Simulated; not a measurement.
# 2H-WSe2 under blue phosphorene, AB: dipole of the cell against applied field, fitted and tested on a withheld row

System: 2H-WSe2 under blue phosphorene, AB, 2 Se, 1 W and 2 P in the cell. Cell as run: a = 3.242, b = 3.242, c = 25.533 Å, angles 90.0, 90.0, 120.0°, 5 atoms. From the study “Stack of 2H-WSe2 under blue phosphorene, shifted by a third of the diagonal in a perpendicular field”.

Method: plane-wave DFT, LDA, built-in PAW; response to a field along the normal, atoms held. Semilocal functionals give gaps that are too small, and excitons are not included. The field series itself is without spin-orbit coupling.

The table, with one value held back:

| applied field (V/Å) | dipole of the cell (e·Å) |
| --- | --- |
| -0.05 | -0.0342 |
| 0 | -0.0105 |
| 0.05 | 0.0132 |
| 0.1 | 0.0369 |
| 0.2 | ? |
| 0.3 | 0.1316 |

**Question.** What dipole of the cell should the row at applied field = 0.2 V/Å hold? Fit a suitable law to the other rows.

**Law.** In a weak field the induced dipole is proportional to the field, so the points should lie on a straight line whose intercept is the permanent dipole. In symbols, p = c0 + c1 F, with dipole of the cell in e·Å.

**Fit.** Least squares on 5 rows: the means are 0.08 for F and 0.0274 for the value; the sums about the means are Sxx = 0.073 and Sxy = 0.03458. So c1 = Sxy/Sxx = 0.473699 and c0 = 0.0274 − c1 × 0.08 = -0.010496.

| applied field (V/Å) | computed | fit | computed − fit |
| --- | --- | --- | --- |
| -0.05 | -0.0342 | -0.03418 | -0.00002 |
| 0 | -0.0105 | -0.01050 | 0.00000 |
| 0.05 | 0.0132 | 0.01319 | 0.00001 |
| 0.1 | 0.0369 | 0.03687 | 0.00003 |
| 0.3 | 0.1316 | 0.13161 | -0.00001 |

The slope, 0.474 e Å²/V, is the response of the cell; times 14.40 eV Å it is a polarisability volume α of 6.82 Å³. Over the cell's area of 9.103 Å², 4πα/A = 9.42 Å, which in a slab model is d (1 − 1/ε).

**Prediction.** At applied field = 0.2 V/Å the law predicts 0.08424 e·Å. The computed value is 0.0842 e·Å, within one unit of its last digit of the prediction. The row lies between fitted rows, so this is an interpolation. The miss is of the size of the rounding of the printed values.

Measured cost of this study's runs, whether or not they are used above (LDA, P2WSe2, 5 atoms, k-mesh 18×18×1, cutoff 420 eV), all on 4 threads of Arm Neoverse V1, shared host:

| run | runs | wall time |
| --- | --- | --- |
| SCF, bands and DOS | 2 | 27 to 28 s each |
| SCF and bands | 4 | 15 to 17 s each |

[Hosts, paths, dates, database ids (printed as entryN), source tags and the programs' standing remarks are cut or masked in the printed files.]

[Maps of the electrostatic potential energy from the program leave out the sawtooth potential of an applied field or a dipole correction, so their vacuum need not be flat; planar profiles and work functions include it.]
